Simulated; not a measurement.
# Ca on Zr(0001): change of the work function, part 5 of 5

Wanted: Δφ(θ) for Ca/Zr(0001), starting from the hcp site.

Plane-wave DFT, PBE, built-in PAW (the session's first sound run).

So far, work function, upper face (eV): step 2 (the clean slab) 4.17; step 3 (adsorbate added, k-mesh 4×4×1, coverage 0.111 ML) 2.94; step 4 (the covered slab, k-mesh 6×6×1, coverage 0.25 ML) 2.24; step 6 (the slab at 0.25 ML, atoms frozen) 2.25; step 7 (the substrate of the 0.25 ML cell alone) 4.13.

## Step 10: A changed input

This step: plane-wave DFT, PBE, built-in PAW, but for the change named below.

System of this step: Ca/Zr(0001). The cell holds 17 atoms: 16 Zr and 1 Ca. Cell: a = 6.460 Å, b = 6.460 Å, c = 28.859 Å, α = 90.0°, β = 90.0°, γ = 60.0°. Vacuum lies along c.

A run with a changed input: it repeats the earlier run at 0.25 ML with scf.mixing.preconditioner to resta and hamiltonian.dispersion to d3bjatm; its output block differs too.

The input, input.yaml:

```yaml
crystal:
  lattice:
    - [6.46, 0.0, 0.0]
    - [3.23, 5.5945241084, 0.0]
    - [0.0, 0.0, 28.8591507499]
  atoms:
    - { symbol: Zr, position: [0.3333333333, 0.3333333333, 0.3118594888] }
    - { symbol: Zr, position: [0.0, 0.0, 0.401006083] }
    - { symbol: Zr, position: [0.3333333333, 0.3333333333, 0.4935757147] }
    - { symbol: Zr, position: [0.0, 0.0, 0.5779889739] }
    - { symbol: Zr, position: [0.3333333333, 0.8333333333, 0.3118594888] }
    - { symbol: Zr, position: [0.0, 0.5, 0.401006083] }
    - { symbol: Zr, position: [0.3333333333, 0.8333333333, 0.4935757147] }
    - { symbol: Zr, position: [0.0, 0.5, 0.5779889739] }
    - { symbol: Zr, position: [0.8333333333, 0.3333333333, 0.3118594888] }
    - { symbol: Zr, position: [0.5, 0.0, 0.401006083] }
    - { symbol: Zr, position: [0.8333333333, 0.3333333333, 0.4935757147] }
    - { symbol: Zr, position: [0.5, 0.0, 0.5779889739] }
    - { symbol: Zr, position: [0.8333333333, 0.8333333333, 0.3118594888] }
    - { symbol: Zr, position: [0.5, 0.5, 0.401006083] }
    - { symbol: Zr, position: [0.8333333333, 0.8333333333, 0.4935757147] }
    - { symbol: Zr, position: [0.5, 0.5, 0.5779889739] }
    - { symbol: Ca, position: [0.3333333333, 0.3333333333, 0.6881405112] }
kpoints:
  mp_grid: { grid: [6, 6, 1] }
hamiltonian:
  xc: pbe
  dispersion: d3bjatm
scf:
  occupations: { method: fermi_dirac, width: 0.1 }
  convergence: { dr2_threshold: 1.0e-08 }
  mixing: { preconditioner: resta }
efield:
  axis: 3
  dipole_correction: true
  ramp_position: 0.97
  ramp_width: 0.06
relax:
  f_tol: 0.02
  max_steps: 60
  constraints: [{ sites: [0, 1, 4, 5, 8, 9, 12, 13] }]
output:
  bader: true
  dos: { projected: true, e_range: [-8, 4] }
  write_potential: true
  write_density: true
  volumetric_format: npy
```

Command:

```console
dft run input.yaml --threads 4 --pin off --max-ram 12288MiB --backend cpu --events-out ev --progress --plain --runs-dir out
```

Numbers of over 12 decimals in the logs are rounded to 6 here.

The log of the run:

```text
[...]
Crystal: 17 atoms, lattice volume = 1042.988 Å³
Basis set: ecut = 420 eV, 20365 PW (Γ), exchange–correlation on 90×90×400 points (8 copies of the dense FFT grid, shifted against one another)
Bands: 122, of which v1, the nominal top of the filled ones, is band 101 counted from 1 (100 counted from 0)
Symmetry: 6 space group operations
[...]
k-points: 7 of 36 (time reversal used)
[...]
SCF iter   1: F=—  HF=-68758.170727 eV  |F-HF|=—  |Δ(HF+E_count)|=         —  Δρ=6.66e-3  dr2=2.57e1  ethr=1.77e-3  p=0.551 e·Å  D=9.56e-2 V/Å  ΔV_dip=-2.76 eV  dr2_dipole=2.14e1  V_vac-E_F(+/−)=1.45/4.21 eV  ⟨swp⟩=15.1  Hψ=5317  notcnv=0
[...]
SCF iter  33: F=-68757.708357 eV  HF=-68757.708357 eV  |F-HF|=6.21e-9  |Δ(HF+E_count)|=   2.31e-9  Δρ=2.48e-7  dr2=5.49e-9  ethr=4.95e-12  p=0.369 e·Å  D=6.40e-2 V/Å  ΔV_dip=-1.85 eV  dr2_dipole=1.21e-9  V_vac-E_F(+/−)=2.33/4.18 eV  ⟨swp⟩=8.7  Hψ=5567  notcnv=0
SCF 1 converged in 33 iterations: F = -68757.708357 eV  dr2 = 5.49e-9
[...]
relax step   1: F+E_penalty+E_count = -68757.70835669 eV  Δ(F+E_penalty+E_count) = +0.000e0 eV  max|allowed force component| = 1.066e0 eV/Å  Δτ_max = 0.0000 Å  (33 SCF iters, accepted)
[...]
SCF iter  27: F=-68757.942125 eV  HF=-68757.942125 eV  |F-HF|=6.71e-9  |Δ(HF+E_count)|=  2.91e-11  Δρ=2.60e-7  dr2=6.77e-9  ethr=4.95e-12  p=0.391 e·Å  D=6.79e-2 V/Å  ΔV_dip=-1.96 eV  dr2_dipole=4.56e-10  V_vac-E_F(+/−)=2.22/4.18 eV  ⟨swp⟩=8.1  Hψ=5313  notcnv=0
SCF 2 converged in 27 iterations: F = -68757.942125 eV  dr2 = 6.77e-9
[...]
relax step   2: F+E_penalty+E_count = -68757.94212540 eV  Δ(F+E_penalty+E_count) = -2.338e-1 eV  max|allowed force component| = 8.852e-1 eV/Å  Δτ_max = 0.1946 Å  (27 SCF iters, accepted)
SCF iter   1: F=—  HF=-68758.108813 eV  |F-HF|=—  |Δ(HF+E_count)|=         —  Δρ=2.31e-3  dr2=7.35e-1  ethr=2.75e-3  p=0.391 e·Å  D=6.79e-2 V/Å  ΔV_dip=-1.96 eV  dr2_dipole=1.82e-1  V_vac-E_F(+/−)=2.24/4.20 eV  ⟨swp⟩=5.0  Hψ=1828  notcnv=0
[...]
SCF iter  28: F=-68758.080555 eV  HF=-68758.080555 eV  |F-HF|=4.16e-9  |Δ(HF+E_count)|=   3.06e-9  Δρ=2.11e-7  dr2=3.56e-9  ethr=4.95e-12  p=0.393 e·Å  D=6.81e-2 V/Å  ΔV_dip=-1.97 eV  dr2_dipole=1.02e-9  V_vac-E_F(+/−)=2.22/4.19 eV  ⟨swp⟩=9.3  Hψ=5634  notcnv=0
SCF 3 converged in 28 iterations: F = -68758.080555 eV  dr2 = 3.56e-9
[...]
relax step   3: F+E_penalty+E_count = -68758.08055538 eV  Δ(F+E_penalty+E_count) = -1.384e-1 eV  max|allowed force component| = 3.077e-1 eV/Å  Δτ_max = 0.1950 Å  (28 SCF iters, accepted)
[...]
relax step   4: F+E_penalty+E_count = -68758.10968774 eV  Δ(F+E_penalty+E_count) = -2.913e-2 eV  max|allowed force component| = 1.517e-1 eV/Å  Δτ_max = 0.1945 Å  (28 SCF iters, accepted)
[...]
relax step   5: F+E_penalty+E_count = -68758.11316087 eV  Δ(F+E_penalty+E_count) = -3.473e-3 eV  max|allowed force component| = 2.265e-2 eV/Å  Δτ_max = 0.0496 Å  (20 SCF iters, accepted)
SCF iter   1: F=—  HF=-68758.114915 eV  |F-HF|=—  |Δ(HF+E_count)|=         —  Δρ=2.92e-4  dr2=1.09e-2  ethr=3.63e-5  p=0.387 e·Å  D=6.71e-2 V/Å  ΔV_dip=-1.94 eV  dr2_dipole=2.27e-3  V_vac-E_F(+/−)=2.25/4.19 eV  ⟨swp⟩=2.0  Hψ=1224  notcnv=0
[...]
SCF iter  19: F=-68758.113365 eV  HF=-68758.113365 eV  |F-HF|=8.02e-9  |Δ(HF+E_count)|=   1.47e-9  Δρ=4.75e-7  dr2=9.33e-9  ethr=4.95e-12  p=0.386 e·Å  D=6.70e-2 V/Å  ΔV_dip=-1.93 eV  dr2_dipole=5.35e-12  V_vac-E_F(+/−)=2.26/4.19 eV  ⟨swp⟩=7.0  Hψ=5686  notcnv=0
SCF 6 converged in 19 iterations: F = -68758.113365 eV  dr2 = 9.33e-9
relax step   6: F+E_penalty+E_count = -68758.11336507 eV  Δ(F+E_penalty+E_count) = -2.042e-4 eV  max|allowed force component| = 8.700e-3 eV/Å  Δτ_max = 0.0069 Å  (19 SCF iters, accepted)
[...]
SCF converged after 19 iterations
Stability not checked: this state was not tested for a lower state beside it, because the mixer in use, unlike msr1, does not test its closes by its own steps (another_mixer; see scf.mixing.algorithm and scf.lower_state_search)
Free energy (F): -68758.113365 eV
[...]
Internal energy: -68757.250765 eV  (E = F + TS)
E sigma→0 (E₀):  -68757.682065 eV
Entropy (-TS):   -0.862600 eV (-50.741 meV/atom)
Fermi energy:    3.335506 eV
Dipole field:    D = 0.067038 V/Å  (p = 0.386404 e·Å, saw-weighted, corrected)
Work function:   Φ+ = 2.2555 eV   Φ− = 4.1901 eV
[...]
--- Forces (eV/Å), atoms counted from 1 ---
  atom   1  Zr    -0.00000000     0.00000000     0.46995984
  atom   2  Zr     0.00000000    -0.00000000    -0.32223424
  atom   3  Zr    -0.00000000     0.00000000    -0.00551892
  atom   4  Zr     0.00000000    -0.00000000     0.00272182
  atom   5  Zr     0.00755570    -0.00436229     0.51511596
  atom   6  Zr    -0.08051905     0.04648770    -0.56195783
  atom   7  Zr     0.00753442    -0.00435000    -0.00292720
  atom   8  Zr    -0.00301602     0.00174130     0.00171545
  atom   9  Zr    -0.00000000     0.00872457     0.51511596
  atom  10  Zr     0.00000000    -0.09297540    -0.56195783
  atom  11  Zr     0.00000000     0.00870000    -0.00292720
  atom  12  Zr    -0.00000000    -0.00348260     0.00171545
  atom  13  Zr    -0.00755570    -0.00436229     0.51511596
  atom  14  Zr     0.08051905     0.04648770    -0.56195783
  atom  15  Zr    -0.00753442    -0.00435000    -0.00292720
  atom  16  Zr     0.00301602     0.00174130     0.00171545
  atom  17  Ca     0.00000000    -0.00000000    -0.00080210
  max |Σ_I F_I| component: 3.44e-5 eV/Å
--- Band table (eV; the first three rows and the last of 7) ---
  k-point 0: bands = [... 97 lower, 3.3056, 3.8319, 3.8937, 3.8937, 3.9402, 4.0140, 4.1228, 4.1228, ... 17 higher]
  k-point 1: bands = [... 97 lower, 3.2853, 3.6491, 3.6916, 3.7065, 3.7498, 3.7916, 3.9044, 3.9501, ... 17 higher]
  k-point 2: bands = [... 97 lower, 3.1481, 3.1960, 3.3115, 3.3425, 3.3465, 3.4534, 3.5528, 3.6236, ... 17 higher]
  k-point 6: bands = [... 97 lower, 2.8080, 2.8323, 2.8841, 2.9127, 2.9690, 3.2671, 3.3628, 3.3901, ... 17 higher]
--- Relaxed structure (6 steps of the walk, 6 accepted, 0 SCFs on fresh bases) ---
  F+E_penalty+E_count = -68758.11336507 eV   max|allowed force component| = 8.700e-3 eV/Å
  atoms:
    - { symbol: Zr, position: [0.333333, 0.333333, 0.3118594888] }
[...]
- { symbol: Zr, position: [0.333333, 0.333333, 0.487930] }
    - { symbol: Zr, position: [1.381428640740094e-17, 1.632680918509386e-17, 0.582376] }
    - { symbol: Zr, position: [0.333333, 0.833333, 0.3118594888] }
    - { symbol: Zr, position: [5.551115123125783e-17, 0.5, 0.401006083] }
    - { symbol: Zr, position: [0.327557, 0.836222, 0.491796] }
    - { symbol: Zr, position: [0.00730764, 0.496346, 0.574645] }
    - { symbol: Zr, position: [0.833333, 0.333333, 0.3118594888] }
    - { symbol: Zr, position: [0.500000, 1.632680918509386e-17, 0.401006083] }
    - { symbol: Zr, position: [0.836222, 0.327557, 0.491796] }
    - { symbol: Zr, position: [0.496346, 0.00730764, 0.574645] }
    - { symbol: Zr, position: [0.833333, 0.833333, 0.3118594888] }
    - { symbol: Zr, position: [0.500000, 0.5, 0.401006083] }
    - { symbol: Zr, position: [0.836222, 0.836222, 0.491796] }
    - { symbol: Zr, position: [0.496346, 0.496346, 0.574645] }
    - { symbol: Ca, position: [0.333333, 0.333333, 0.669652] }
--- Bader charges: 17 sites ---
  site symbol  charge [e]  shift [e]
     0     Zr     -0.0697     0.0000
     1     Zr      0.0373     0.0000
     2     Zr      0.0287     0.0000
     3     Zr      0.0252     0.0000
     4     Zr     -0.0680     0.0000
     5     Zr      0.0801     0.0000
     6     Zr      0.0975     0.0000
     7     Zr     -0.3958     0.0000
     8     Zr     -0.0680     0.0000
     9     Zr      0.0801     0.0000
    10     Zr      0.0975     0.0000
    11     Zr     -0.3954     0.0000
    12     Zr     -0.0679     0.0000
    13     Zr      0.0801     0.0000
    14     Zr      0.0976     0.0000
    15     Zr     -0.3955     0.0000
    16     Ca      0.8360     0.0000
  estimated error of the sums over rays = 7.2e-4 e
```

The job ended after 6.5 min (4 threads of Arm Neoverse V2, shared host; peak memory 3 GiB; 26 min of CPU time).

The steps of the relaxation:

```tsv
step	energy less that of the first step (eV)	largest force component (eV/Å)
1	0.0000	1.0665
2	-0.2338	0.8852
3	-0.3722	0.3077
4	-0.4013	0.1517
5	-0.4048	0.0227
6	-0.4050	0.0087
```

Forces are held to the 6 operations that the run works with; a distortion that breaks them can't arise in this run.

The atoms that moved most (Å):

```tsv
atom	dx	dy	dz	length
Ca17	0.000	0.000	-0.534	0.534
Zr3	0.000	0.000	-0.163	0.163
Zr4	0.000	0.000	0.127	0.127
Zr12	0.000	0.041	-0.096	0.105
Zr8	0.035	-0.020	-0.096	0.105
Zr16	-0.035	-0.020	-0.096	0.105
Zr15	0.028	0.016	-0.051	0.061
Zr11	0.000	-0.032	-0.051	0.061
```

The relaxed structure:

```
Zr Ca
1.0
     6.46000    0.00000    0.00000
     3.23000    5.59452    0.00000
     0.00000    0.00000   28.85915
Zr Ca
16 1
Direct
  0.33333 0.33333 0.31186
  0.00000 0.00000 0.40101
  0.33333 0.33333 0.48793
  0.00000 0.00000 0.58238
  0.33333 0.83333 0.31186
  0.00000 0.50000 0.40101
  0.32756 0.83622 0.49180
  0.00731 0.49635 0.57465
  0.83333 0.33333 0.31186
  0.50000 0.00000 0.40101
  0.83622 0.32756 0.49180
  0.49635 0.00731 0.57465
  0.83333 0.83333 0.31186
  0.50000 0.50000 0.40101
  0.83622 0.83622 0.49180
  0.49635 0.49635 0.57465
  0.33333 0.33333 0.66965
```

Numbers from this step:

* energy at zero smearing: -68757.6821 eV
* work function, upper face: 2.255 eV
* work function, lower face: 4.190 eV
* dipole along the normal: 0.3864 e·Å
* step between the vacuum levels: -1.935 eV

The density of states has structure finer than the step of the table below, so its rows give means over 0.2 eV, whole bins alone (the curve runs from -8 to 1.08 eV). Peaks (eV: height): -2.74: 49.6, -1.35: 51.0, -0.75: 40.5, -0.09: 41.3, 0.30: 52.2, 0.84: 70.3, 1.05: 47.6.

Table of density of states by energy, zero at the Fermi level; means over each step:

```tsv
energy (eV)	density of states (states/eV a cell)
-5.4	0
-5.2	0.387
-5.0	1.14
-4.8	1.14
-4.6	1.21
-4.4	1.43
-4.2	2.55
-4.0	3.37
-3.8	2.56
-3.6	2.76
-3.4	3.98
-3.2	7.59
-3.0	3.01
-2.8	15.9
-2.6	15.1
-2.4	17.5
-2.2	19.8
-2.0	24.5
-1.8	17.9
-1.6	14.4
-1.4	26.0
-1.2	19.3
-1.0	22.6
-0.8	31.0
-0.6	13.3
-0.4	19.2
-0.2	27.4
0.0	23.5
0.2	25.5
0.4	28.6
0.6	28.0
0.8	37.6
```

Projected DOS per atom over height of the atomic layer and energy from the Fermi level. Layers: Zr4 Zr4 Zr4 Zr4 Ca from below.

Ten even steps from '0' (0.00 states/eV) to '9' (2.24 states/eV), each cell a mean:
```
88792
95571
94471
74451
67671
54574
44451
56750
35540
23320
11110
00000
00000
00000
00000
00000
00000
00000
00000
00000
00000
00000
```
Columns: height of the atomic layer (Å) from 9 to 19.3; rows upwards: energy from the Fermi level (eV) from -7.96 to 1.04.

```tsv
quantity	this run	earlier run	difference
work function, upper face (eV)	2.255	2.245	0.011
work function, lower face (eV)	4.190	4.185	0.0049
dipole along the normal (e·Å)	0.3864	0.3876	-0.0012
```

What moves beyond 0.01 in its unit (for the dipole 0.5 % and 5e-5 e·Å): work function, upper face (+0.0109 eV).

## Step 11: The same run with other settings

This step: plane-wave DFT, PBE, built-in PAW.

System of this step: Zr(0001). The cell holds 4 atoms: 4 Zr. Cell: a = 3.230 Å, b = 3.230 Å, c = 25.718 Å, α = 90.0°, β = 90.0°, γ = 60.0°. Vacuum lies along c.

Another changed input: it repeats the earlier run at 0 ML with basis.ecutwfc to 200 eV and kpoints.mp_grid.grid from [11, 11, 1] to [6, 6, 1].

The input, input.yaml:

```yaml
crystal:
  lattice:
    - [3.23, 0.0, 0.0]
    - [1.615, 2.7972620542, 0.0]
    - [0.0, 0.0, 25.718085]
  atoms:
    - { symbol: Zr, position: [0.6666666667, 0.6666666667, 0.3499482951] }
    - { symbol: Zr, position: [0.0, 0.0, 0.449982765] }
    - { symbol: Zr, position: [0.6666666667, 0.6666666667, 0.550017235] }
    - { symbol: Zr, position: [0.0, 0.0, 0.6500517049] }
kpoints:
  mp_grid: { grid: [6, 6, 1] }
hamiltonian:
  xc: pbe
scf:
  occupations: { method: fermi_dirac, width: 0.1 }
  convergence: { dr2_threshold: 1.0e-08 }
efield:
  axis: 3
  dipole_correction: true
  ramp_position: 0.97
  ramp_width: 0.06
relax:
  f_tol: 0.02
  max_steps: 60
  constraints: [{ sites: [0, 1] }]
output:
  write_potential: true
  write_density: true
  volumetric_format: npy
basis:
  ecutwfc: "200 eV"
```

The log of the run:

```text
Warning: basis.ecutwfc = 200 eV is below the records' recommended 420 eV, and the density's cutoff is lower with it unless basis.ecutrho_ratio is high enough to keep the records' density cutoff: compare with a run at a higher cutoff
[...]
Crystal: 4 atoms, lattice volume = 232.367 Å³
Basis set: ecut = 200 eV, 1511 PW (Γ), exchange–correlation on 30×30×240 points (8 copies of the dense FFT grid, shifted against one another)
Bands: 29, of which v1, the nominal top of the filled ones, is band 24 counted from 1 (23 counted from 0)
Symmetry: 6 space group operations
k-points: 7 of 36 (time reversal used)
[...]
SCF iter   1: F=—  HF=-16728.851241 eV  |F-HF|=—  |Δ(HF+E_count)|=         —  Δρ=1.97e-2  dr2=9.17e-1  ethr=1.77e-3  p=-0.000 e·Å  D=-3.43e-14 V/Å  ΔV_dip=0.00 eV  dr2_dipole=1.26e-8  V_vac-E_F(+/−)=4.00/4.00 eV  ⟨swp⟩=5.6  Hψ=1924  notcnv=0
[...]
SCF iter   9: F=-16728.740882 eV  HF=-16728.740882 eV  |F-HF|=1.86e-8  |Δ(HF+E_count)|=   3.21e-8  Δρ=1.17e-6  dr2=6.56e-9  ethr=2.08e-11  p=-0.000 e·Å  D=-5.46e-8 V/Å  ΔV_dip=0.00 eV  dr2_dipole=4.00e-15  V_vac-E_F(+/−)=4.18/4.18 eV  ⟨swp⟩=7.0  Hψ=1525  notcnv=0
SCF 1 converged in 9 iterations: F = -16728.740882 eV  dr2 = 6.56e-9
[...]
relax step   1: F+E_penalty+E_count = -16728.74088163 eV  Δ(F+E_penalty+E_count) = +0.000e0 eV  max|allowed force component| = 5.201e-1 eV/Å  Δτ_max = 0.0000 Å  (9 SCF iters, accepted)
Bands: 34, of which v1, the nominal top of the filled ones, is band 24 counted from 1 (23 counted from 0)
[...]
SCF iter   9: F=-16728.750567 eV  HF=-16728.750567 eV  |F-HF|=1.66e-9  |Δ(HF+E_count)|=   1.04e-8  Δρ=7.50e-7  dr2=3.39e-9  ethr=2.08e-11  p=0.004 e·Å  D=3.43e-3 V/Å  ΔV_dip=-0.09 eV  dr2_dipole=6.81e-11  V_vac-E_F(+/−)=4.14/4.22 eV  ⟨swp⟩=7.0  Hψ=1477  notcnv=0
SCF 2 converged in 9 iterations: F = -16728.750567 eV  dr2 = 3.39e-9
[...]
relax step   2: F+E_penalty+E_count = -16728.75056695 eV  Δ(F+E_penalty+E_count) = -9.685e-3 eV  max|allowed force component| = 5.135e-1 eV/Å  Δτ_max = 0.1112 Å  (9 SCF iters, accepted)
[...]
SCF iter   9: F=-16728.768552 eV  HF=-16728.768552 eV  |F-HF|=2.57e-9  |Δ(HF+E_count)|=   2.55e-9  Δρ=3.95e-7  dr2=3.52e-9  ethr=2.08e-11  p=0.001 e·Å  D=1.11e-3 V/Å  ΔV_dip=-0.03 eV  dr2_dipole=6.12e-10  V_vac-E_F(+/−)=4.17/4.20 eV  ⟨swp⟩=8.0  Hψ=1324  notcnv=0
SCF 3 converged in 9 iterations: F = -16728.768552 eV  dr2 = 3.52e-9
[...]
relax step   3: F+E_penalty+E_count = -16728.76855222 eV  Δ(F+E_penalty+E_count) = -1.799e-2 eV  max|allowed force component| = 5.896e-2 eV/Å  Δτ_max = 0.0484 Å  (9 SCF iters, accepted)
SCF iter   1: F=—  HF=-16728.770388 eV  |F-HF|=—  |Δ(HF+E_count)|=         —  Δρ=1.42e-3  dr2=4.72e-2  ethr=7.67e-4  p=0.001 e·Å  D=1.11e-3 V/Å  ΔV_dip=-0.03 eV  dr2_dipole=8.44e-3  V_vac-E_F(+/−)=4.18/4.20 eV  ⟨swp⟩=2.0  Hψ=380  notcnv=0
[...]
SCF iter   8: F=-16728.768880 eV  HF=-16728.768880 eV  |F-HF|=3.47e-9  |Δ(HF+E_count)|=   2.98e-9  Δρ=6.09e-7  dr2=4.38e-9  ethr=2.08e-11  p=0.002 e·Å  D=1.38e-3 V/Å  ΔV_dip=-0.04 eV  dr2_dipole=5.03e-10  V_vac-E_F(+/−)=4.17/4.21 eV  ⟨swp⟩=7.0  Hψ=1485  notcnv=0
SCF 4 converged in 8 iterations: F = -16728.768880 eV  dr2 = 4.38e-9
relax step   4: F+E_penalty+E_count = -16728.76887986 eV  Δ(F+E_penalty+E_count) = -3.276e-4 eV  max|allowed force component| = 1.104e-2 eV/Å  Δτ_max = 0.0222 Å  (8 SCF iters, accepted)
[...]
SCF converged after 8 iterations
Free energy (F): -16728.768880 eV
[...]
Internal energy: -16728.523559 eV  (E = F + TS)
E sigma→0 (E₀):  -16728.646220 eV
Entropy (-TS):   -0.245321 eV (-61.330 meV/atom)
Fermi energy:    3.255793 eV
Dipole field:    D = 0.001408 V/Å  (p = 0.001808 e·Å, saw-weighted, corrected)
Work function:   Φ+ = 4.1689 eV   Φ− = 4.2055 eV
[...]
--- Forces (eV/Å), atoms counted from 1 ---
  atom   1  Zr     0.00000000    -0.00000000     0.40811545
  atom   2  Zr    -0.00000000     0.00000000    -0.42874346
  atom   3  Zr    -0.00000000    -0.00000000     0.00958737
  atom   4  Zr     0.00000000     0.00000000     0.01104438
  max |Σ_I F_I| component: 3.73e-6 eV/Å
--- Band table (eV; the first three rows and the last of 7) ---
  k-point 0: bands = [... 20 lower, 3.0043, 3.2612, 3.7871, 3.9526, 3.9526, 3.9546, 4.0505, 4.0505, ... 6 higher]
  k-point 1: bands = [... 20 lower, 2.6035, 2.9214, 3.1024, 3.3372, 3.5005, 3.6441, 4.0519, 4.2893, ... 6 higher]
  k-point 2: bands = [... 20 lower, 1.9044, 2.2407, 2.4114, 3.2783, 3.3974, 3.8389, 4.0882, 4.2996, ... 6 higher]
  k-point 6: bands = [... 20 lower, 2.1859, 2.4239, 2.4857, 3.2697, 3.2825, 3.3223, 3.3807, 3.5040, ... 6 higher]
--- Relaxed structure (4 steps of the walk, 4 accepted, 0 SCFs on fresh bases) ---
  F+E_penalty+E_count = -16728.76887986 eV   max|allowed force component| = 1.104e-2 eV/Å
  atoms:
    - { symbol: Zr, position: [0.666667, 0.666667, 0.3499482951] }
    - { symbol: Zr, position: [0.0, 0.0, 0.449982765] }
    - { symbol: Zr, position: [0.666667, 0.666667, 0.552203] }
[...]
```

It took 2.5 s on 4 threads; peak memory 0.34 GiB.

```tsv
quantity	this run	earlier run	difference
work function, upper face (eV)	4.169	4.166	0.0028
dipole along the normal (e·Å)	0.001808	8.04e-4	0.0010
```

What moves beyond 0.01 in its unit (for the dipole 0.5 % and 5e-5 e·Å): dipole along the normal (+0.001 e·Å).

The change shows in the results, which are not taken further.

## Step 12: Outcome

* work function of the clean face: 4.17 eV
* work function at 0.11 ML: 2.94 eV
* work function at 0.25 ML: 2.24 eV
* dipole per adsorbate at 0.11 ML, positive end outwards: 2.65 D
* step of the potential from the moved charge at 0.25 ML, upper less lower side, atoms held: -1.89 eV

Ca lowers the work function of Zr(0001) at the lowest coverage, by 1.22 eV: the adsorbate layer has its positive end outwards. The slab has 4 layers, at the tabulated experimental lattice constant, one starting site was run, and quantum-size effects of a slab this thin can reach one or two tenths of an eV.

[Logs are printed without paths, hosts, clocks, repeated set-up lines and the standing remarks that a program may print on its own settings, such as how far it seeks lower states.]

[Hosts, paths, dates, database ids (printed as entryN), source tags and the programs' standing remarks are cut or masked in the printed files.]

[Maps of the electrostatic potential energy from the program leave out the sawtooth potential of an applied field or a dipole correction, so their vacuum need not be flat; planar profiles and work functions include it.]

[The density of states shown here was stored with 400 of the rows of the run's finer table, so its peaks can read low, often by over a quarter, or be missed, and its means over a window can be off by a tenth or more.]
